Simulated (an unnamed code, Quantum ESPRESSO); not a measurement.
# Ti2NO2 MXene, 1 layer against a metal electrode, part 3 of 5

Aim: potential against charge for Ti2NO2 MXene, 1 layer facing a metal electrode, and the capacitance that follows.

Quantum ESPRESSO 7.5; plane-wave DFT, PBEsol, GBRV ultrasoft pseudopotentials; geometry by the unnamed code with PAW datasets.

So far. Step 3 (Self-consistent run: charge -0.0238 e): Gauss's law asks for a slope of 180.95 q/A = -0.553 eV/Å in the gap; the run gives -0.554. Step 4 (Self-consistent run: charge -0.0119 e): The electrode's potential over the Fermi level goes from 2.160 to 3.983 eV, the far face's from 5.816 to 5.813 eV.

**5. SCF with pw.x**

q2.in reads:

```
&control
  prefix = 'q2'
  outdir = './out'
  pseudo_dir = './pseudo'
  calculation = 'scf'
  tprnfor = .true.
/
&system
  ibrav = 0
  nat = 5
  ntyp = 3
  ecutwfc = 40
  ecutrho = 200
  occupations = 'smearing'
  smearing = 'fd'
  degauss = 0.004
  assume_isolated = 'esm'
  esm_bc = 'bc3'
  tot_charge = 0.0
/
&electrons
  conv_thr = 1e-08
  mixing_beta = 0.4
  electron_maxstep = 120
  mixing_mode = 'local-TF'
  startingpot = 'file'
/
ATOMIC_SPECIES
  O   15.9990  o_pbesol_v1.2.uspp.F.UPF
  Ti  47.8670  ti_pbesol_v1.4.uspp.F.UPF
  N   14.0070  n_pbesol_v1.2.uspp.F.UPF
CELL_PARAMETERS angstrom
  2.99864693016777 -0.00000000000000 -0.00000000000000
  -1.49932346508388 2.59690441850551 0.00000000000000
  -0.00000000000000 -0.00000000000000 20.71584133400000
ATOMIC_POSITIONS crystal
  O   0.333333333333 0.666666666667 -0.058290094374
  Ti  0.666666666667 0.333333333333 -0.012860535164
  N   0.000000000000 -0.000000000000 0.048272234831
  Ti  0.333333333333 0.666666666667 0.109404998701
  O   0.666666666667 0.333333333333 0.154834568130
K_POINTS automatic
  24 24 1 0 0 0
```

Launch:

```console
> cp -r out/q1.save out/q2.save
> OMP_NUM_THREADS=1 mpirun -n 4 pw.x -nk 4 -in q2.in > q2.out
```

The program printed:

```text
[banner, memory and clock lines left out]
Program PWSCF v.7.5 starts
[...]
Message from routine setup:
[...]
number of electrons       =        41.00
     number of Kohn-Sham states=           25
     kinetic-energy cutoff     =      40.0000  Ry
     charge density cutoff     =     200.0000  Ry
[...]
number of k points=    61  Fermi-Dirac smearing, width (Ry)=  0.0040
[...]
Dense  grid:    51987 G-vectors     FFT dimensions: (  25,  25, 180)
[...]
The initial density is read from file :
[...]
negative rho (up, down):  3.698E-03 0.000E+00
     Starting wfcs are   32 randomized atomic wfcs
[...]
negative rho (up, down):  3.559E-03 0.000E+00
[...]
estimated scf accuracy    <       0.05302870 Ry
[...]
negative rho (up, down):  3.396E-03 0.000E+00
[...]
estimated scf accuracy    <       0.01163627 Ry
[...]
negative rho (up, down):  3.201E-03 0.000E+00
[...]
estimated scf accuracy    <       0.00255256 Ry
[...]
negative rho (up, down):  3.244E-03 0.000E+00
[...]
estimated scf accuracy    <       0.00102262 Ry
[...]
negative rho (up, down):  3.256E-03 0.000E+00
[...]
estimated scf accuracy    <       0.00031539 Ry
[...]
negative rho (up, down):  3.186E-03 0.000E+00
[...]
estimated scf accuracy    <       0.00196785 Ry
[...]
negative rho (up, down):  3.211E-03 0.000E+00
[...]
estimated scf accuracy    <       0.00007708 Ry
[...]
negative rho (up, down):  3.216E-03 0.000E+00
[...]
estimated scf accuracy    <       0.00011493 Ry
[...]
negative rho (up, down):  3.258E-03 0.000E+00
[...]
estimated scf accuracy    <       0.00006201 Ry
[...]
negative rho (up, down):  3.392E-03 0.000E+00
[...]
estimated scf accuracy    <       0.00001929 Ry
[...]
negative rho (up, down):  3.401E-03 0.000E+00
[...]
estimated scf accuracy    <       0.00010251 Ry
[...]
negative rho (up, down):  3.392E-03 0.000E+00
[...]
estimated scf accuracy    <       0.00010463 Ry
[...]
negative rho (up, down):  3.439E-03 0.000E+00
[...]
estimated scf accuracy    <       0.00005913 Ry
[...]
negative rho (up, down):  3.450E-03 0.000E+00
[...]
estimated scf accuracy    <       0.00000394 Ry
[...]
negative rho (up, down):  3.510E-03 0.000E+00
[...]
estimated scf accuracy    <       0.00001553 Ry
[...]
negative rho (up, down):  3.575E-03 0.000E+00
[...]
estimated scf accuracy    <       0.00000892 Ry
[...]
negative rho (up, down):  3.585E-03 0.000E+00
[...]
estimated scf accuracy    <       0.00000279 Ry
[...]
negative rho (up, down):  3.658E-03 0.000E+00
[...]
estimated scf accuracy    <       0.00000143 Ry
[...]
negative rho (up, down):  3.677E-03 0.000E+00
[...]
estimated scf accuracy    <       0.00000030 Ry
[...]
negative rho (up, down):  3.669E-03 0.000E+00
[...]
estimated scf accuracy    <       0.00000093 Ry
[...]
negative rho (up, down):  3.666E-03 0.000E+00
[...]
estimated scf accuracy    <       0.00000042 Ry
[...]
negative rho (up, down):  3.669E-03 0.000E+00
[...]
estimated scf accuracy    <       0.00000033 Ry
[...]
negative rho (up, down):  3.678E-03 0.000E+00
[...]
estimated scf accuracy    <       0.00000022 Ry
[...]
negative rho (up, down):  3.715E-03 0.000E+00
[...]
estimated scf accuracy    <       0.00000012 Ry
[...]
negative rho (up, down):  3.722E-03 0.000E+00
[...]
estimated scf accuracy    <       0.00000019 Ry
[...]
negative rho (up, down):  3.726E-03 0.000E+00
[...]
estimated scf accuracy    <       0.00000003 Ry
[...]
negative rho (up, down):  3.722E-03 0.000E+00
[...]
estimated scf accuracy    <       0.00000004 Ry
[...]
negative rho (up, down):  3.722E-03 0.000E+00
[...]
estimated scf accuracy    <       0.00000001 Ry
[...]
negative rho (up, down):  3.722E-03 0.000E+00
[...]
estimated scf accuracy    <       0.00000001 Ry
[...]
negative rho (up, down):  3.725E-03 0.000E+00
[...]
the Fermi energy is    -5.8076 ev
!    total energy              =    -323.46987452 Ry
     estimated scf accuracy    <          4.4E-09 Ry
     smearing contrib. (-TS)   =      -0.00249745 Ry
     internal energy E=F+TS    =    -323.46737707 Ry
[...]
one-electron contribution =  -24310.34311148 Ry
     hartree contribution      =   12147.63836292 Ry
     xc contribution           =     -55.51478292 Ry
     ewald contribution        =   11894.75215441 Ry
     convergence has been achieved in  30 iterations
     negative rho (up, down):  3.725E-03 0.000E+00
[...]
Total force =     0.017440     Total SCF correction =     0.000296
[...]
```

This step gave:

* Fermi energy: -5.808 eV
* vacuum line at the lower end of the cell, over the Fermi level: 5.806 eV
* slope of the potential above: -6.72e-5 eV/Å
* vacuum line at the upper end of the cell, over the Fermi level: 5.808 eV

The run needed 30 iterations to bring the estimated error under 1e-08 Ry.

The electrode's potential over the Fermi level goes from 3.983 to 5.808 eV, the far face's from 5.813 to 5.806 eV.

**6. Ground state: charge 0.0119 e**

q3.in is the input of step 5 with these lines changed:

```diff
@@ -1,3 +1,3 @@
 &control
-  prefix = 'q2'
+  prefix = 'q3'
   outdir = './out'
@@ -18,3 +18,3 @@
   esm_bc = 'bc3'
-  tot_charge = 0.0
+  tot_charge = 0.0119
 /
```

Launch:

```console
> cp -r out/q2.save out/q3.save
> OMP_NUM_THREADS=1 mpirun -n 4 pw.x -nk 4 -in q3.in > q3.out
```

The program printed:

```text
[banner, memory and clock lines left out]
Program PWSCF v.7.5 starts
[...]
Message from routine setup:
[...]
number of electrons       =        40.99
     number of Kohn-Sham states=           25
     kinetic-energy cutoff     =      40.0000  Ry
     charge density cutoff     =     200.0000  Ry
[...]
number of k points=    61  Fermi-Dirac smearing, width (Ry)=  0.0040
[...]
Dense  grid:    51987 G-vectors     FFT dimensions: (  25,  25, 180)
[...]
The initial density is read from file :
[...]
negative rho (up, down):  3.724E-03 0.000E+00
     Starting wfcs are   32 randomized atomic wfcs
[...]
negative rho (up, down):  3.583E-03 0.000E+00
[...]
estimated scf accuracy    <       0.05230169 Ry
[...]
negative rho (up, down):  3.420E-03 0.000E+00
[...]
estimated scf accuracy    <       0.01197294 Ry
[...]
negative rho (up, down):  3.224E-03 0.000E+00
[...]
estimated scf accuracy    <       0.00243199 Ry
[...]
negative rho (up, down):  3.270E-03 0.000E+00
[...]
estimated scf accuracy    <       0.00110542 Ry
[...]
negative rho (up, down):  3.286E-03 0.000E+00
[...]
estimated scf accuracy    <       0.00035052 Ry
[...]
negative rho (up, down):  3.220E-03 0.000E+00
[...]
estimated scf accuracy    <       0.00250685 Ry
[...]
negative rho (up, down):  3.246E-03 0.000E+00
[...]
estimated scf accuracy    <       0.00012580 Ry
[...]
negative rho (up, down):  3.232E-03 0.000E+00
[...]
estimated scf accuracy    <       0.00023740 Ry
[...]
negative rho (up, down):  3.272E-03 0.000E+00
[...]
estimated scf accuracy    <       0.00008139 Ry
[...]
negative rho (up, down):  3.401E-03 0.000E+00
[...]
estimated scf accuracy    <       0.00003830 Ry
[...]
negative rho (up, down):  3.419E-03 0.000E+00
[...]
estimated scf accuracy    <       0.00004854 Ry
[...]
negative rho (up, down):  3.507E-03 0.000E+00
[...]
estimated scf accuracy    <       0.00005438 Ry
[...]
negative rho (up, down):  3.556E-03 0.000E+00
[...]
estimated scf accuracy    <       0.00002522 Ry
[...]
negative rho (up, down):  3.571E-03 0.000E+00
[...]
estimated scf accuracy    <       0.00000727 Ry
[...]
negative rho (up, down):  3.568E-03 0.000E+00
[...]
estimated scf accuracy    <       0.00000578 Ry
[...]
negative rho (up, down):  3.613E-03 0.000E+00
[...]
estimated scf accuracy    <       0.00000371 Ry
[...]
negative rho (up, down):  3.656E-03 0.000E+00
[...]
estimated scf accuracy    <       0.00000181 Ry
[...]
negative rho (up, down):  3.703E-03 0.000E+00
[...]
estimated scf accuracy    <       0.00000016 Ry
[...]
negative rho (up, down):  3.715E-03 0.000E+00
[...]
estimated scf accuracy    <       0.00000024 Ry
[...]
negative rho (up, down):  3.716E-03 0.000E+00
[...]
estimated scf accuracy    <       0.00000031 Ry
[...]
negative rho (up, down):  3.736E-03 0.000E+00
[...]
estimated scf accuracy    <       0.00000004 Ry
[...]
negative rho (up, down):  3.740E-03 0.000E+00
[...]
estimated scf accuracy    <       0.00000003 Ry
[...]
negative rho (up, down):  3.749E-03 0.000E+00
[...]
the Fermi energy is    -7.6385 ev
!    total energy              =    -323.46399511 Ry
     estimated scf accuracy    <          7.1E-09 Ry
     smearing contrib. (-TS)   =      -0.00251232 Ry
     internal energy E=F+TS    =    -323.46148279 Ry
[...]
one-electron contribution =  -24304.84110662 Ry
     hartree contribution      =   12142.13281191 Ry
     xc contribution           =     -55.50534248 Ry
     ewald contribution        =   11894.75215441 Ry
     convergence has been achieved in  23 iterations
     negative rho (up, down):  3.749E-03 0.000E+00
[...]
Total force =     0.019415     Total SCF correction =     0.000432
[...]
```

This step gave:

```
Fermi energy                                                   : -7.638 eV
vacuum line at the lower end of the cell, over the Fermi level : 5.803 eV
slope of the potential above                                   : 0.2770 eV/Å
vacuum line at the upper end of the cell, over the Fermi level : 7.639 eV
```

The electrode's potential over the Fermi level goes from 5.808 to 7.639 eV, the far face's from 5.806 to 5.803 eV.

**7. Ground state: charge 0.0238 e**

q4.in is the input of step 6 with these lines changed:

```diff
@@ -1,3 +1,3 @@
 &control
-  prefix = 'q3'
+  prefix = 'q4'
   outdir = './out'
@@ -18,3 +18,3 @@
   esm_bc = 'bc3'
-  tot_charge = 0.0119
+  tot_charge = 0.0238
 /
```

Launch:

```console
> cp -r out/q3.save out/q4.save
> OMP_NUM_THREADS=1 mpirun -n 4 pw.x -nk 4 -in q4.in > q4.out
```

The program printed:

```text
[banner, memory and clock lines left out]
Program PWSCF v.7.5 starts
[...]
Message from routine setup:
[...]
number of electrons       =        40.98
     number of Kohn-Sham states=           25
     kinetic-energy cutoff     =      40.0000  Ry
     charge density cutoff     =     200.0000  Ry
[...]
number of k points=    61  Fermi-Dirac smearing, width (Ry)=  0.0040
[...]
Dense  grid:    51987 G-vectors     FFT dimensions: (  25,  25, 180)
[...]
The initial density is read from file :
[...]
negative rho (up, down):  3.747E-03 0.000E+00
     Starting wfcs are   32 randomized atomic wfcs
[...]
negative rho (up, down):  3.604E-03 0.000E+00
[...]
estimated scf accuracy    <       0.05151864 Ry
[...]
negative rho (up, down):  3.441E-03 0.000E+00
[...]
estimated scf accuracy    <       0.01230698 Ry
[...]
negative rho (up, down):  3.257E-03 0.000E+00
[...]
estimated scf accuracy    <       0.00242786 Ry
[...]
negative rho (up, down):  3.296E-03 0.000E+00
[...]
estimated scf accuracy    <       0.00102109 Ry
[...]
negative rho (up, down):  3.306E-03 0.000E+00
[...]
estimated scf accuracy    <       0.00033417 Ry
[...]
negative rho (up, down):  3.244E-03 0.000E+00
[...]
estimated scf accuracy    <       0.00224823 Ry
[...]
negative rho (up, down):  3.270E-03 0.000E+00
[...]
estimated scf accuracy    <       0.00008743 Ry
[...]
negative rho (up, down):  3.270E-03 0.000E+00
[...]
estimated scf accuracy    <       0.00017457 Ry
[...]
negative rho (up, down):  3.312E-03 0.000E+00
[...]
estimated scf accuracy    <       0.00008608 Ry
[...]
negative rho (up, down):  3.440E-03 0.000E+00
[...]
estimated scf accuracy    <       0.00003071 Ry
[...]
negative rho (up, down):  3.456E-03 0.000E+00
[...]
estimated scf accuracy    <       0.00006205 Ry
[...]
negative rho (up, down):  3.412E-03 0.000E+00
[...]
estimated scf accuracy    <       0.00004438 Ry
[...]
negative rho (up, down):  3.503E-03 0.000E+00
[...]
estimated scf accuracy    <       0.00003716 Ry
[...]
negative rho (up, down):  3.557E-03 0.000E+00
[...]
estimated scf accuracy    <       0.00000974 Ry
[...]
negative rho (up, down):  3.509E-03 0.000E+00
[...]
estimated scf accuracy    <       0.00005998 Ry
[...]
negative rho (up, down):  3.508E-03 0.000E+00
[...]
estimated scf accuracy    <       0.00003324 Ry
[...]
negative rho (up, down):  3.625E-03 0.000E+00
[...]
estimated scf accuracy    <       0.00000680 Ry
[...]
negative rho (up, down):  3.634E-03 0.000E+00
[...]
estimated scf accuracy    <       0.00000426 Ry
[...]
negative rho (up, down):  3.699E-03 0.000E+00
[...]
estimated scf accuracy    <       0.00000127 Ry
[...]
negative rho (up, down):  3.704E-03 0.000E+00
[...]
estimated scf accuracy    <       0.00002140 Ry
[...]
negative rho (up, down):  3.691E-03 0.000E+00
[...]
estimated scf accuracy    <       0.00001934 Ry
[...]
negative rho (up, down):  3.690E-03 0.000E+00
[...]
estimated scf accuracy    <       0.00000555 Ry
[...]
negative rho (up, down):  3.707E-03 0.000E+00
[...]
estimated scf accuracy    <       0.00000048 Ry
[...]
negative rho (up, down):  3.730E-03 0.000E+00
[...]
estimated scf accuracy    <       0.00000012 Ry
[...]
negative rho (up, down):  3.750E-03 0.000E+00
[...]
estimated scf accuracy    <       0.00000045 Ry
[...]
negative rho (up, down):  3.764E-03 0.000E+00
[...]
estimated scf accuracy    <       0.00000003 Ry
[...]
negative rho (up, down):  3.768E-03 0.000E+00
[...]
estimated scf accuracy    <       0.00000002 Ry
[...]
negative rho (up, down):  3.770E-03 0.000E+00
[...]
the Fermi energy is    -9.4726 ev
!    total energy              =    -323.45651262 Ry
     estimated scf accuracy    <          7.1E-09 Ry
     smearing contrib. (-TS)   =      -0.00252666 Ry
     internal energy E=F+TS    =    -323.45398596 Ry
[...]
one-electron contribution =  -24299.32833584 Ry
     hartree contribution      =   12136.61795737 Ry
     xc contribution           =     -55.49576189 Ry
     ewald contribution        =   11894.75215441 Ry
     convergence has been achieved in  28 iterations
     negative rho (up, down):  3.770E-03 0.000E+00
[...]
Total force =     0.022601     Total SCF correction =     0.000440
[...]
```

This step gave:

* Fermi energy: -9.473 eV
* vacuum line at the lower end of the cell, over the Fermi level: 5.799 eV
* slope of the potential above: 0.5541 eV/Å
* vacuum line at the upper end of the cell, over the Fermi level: 9.473 eV

The electrode's potential over the Fermi level goes from 7.639 to 9.473 eV, the far face's from 5.803 to 5.799 eV.

[end of part 3 of 5]

[Logs are printed without paths, hosts, clocks, repeated set-up lines and the standing remarks that a program may print on its own settings, such as how far it seeks lower states.]

[Hosts, paths, dates, database ids (printed as entryN), source tags and the programs' standing remarks are cut or masked in the printed files.]

[Maps of the electrostatic potential energy from the unnamed code leave out the sawtooth potential of an applied field or a dipole correction, so their vacuum need not be flat; planar profiles and work functions include it.]
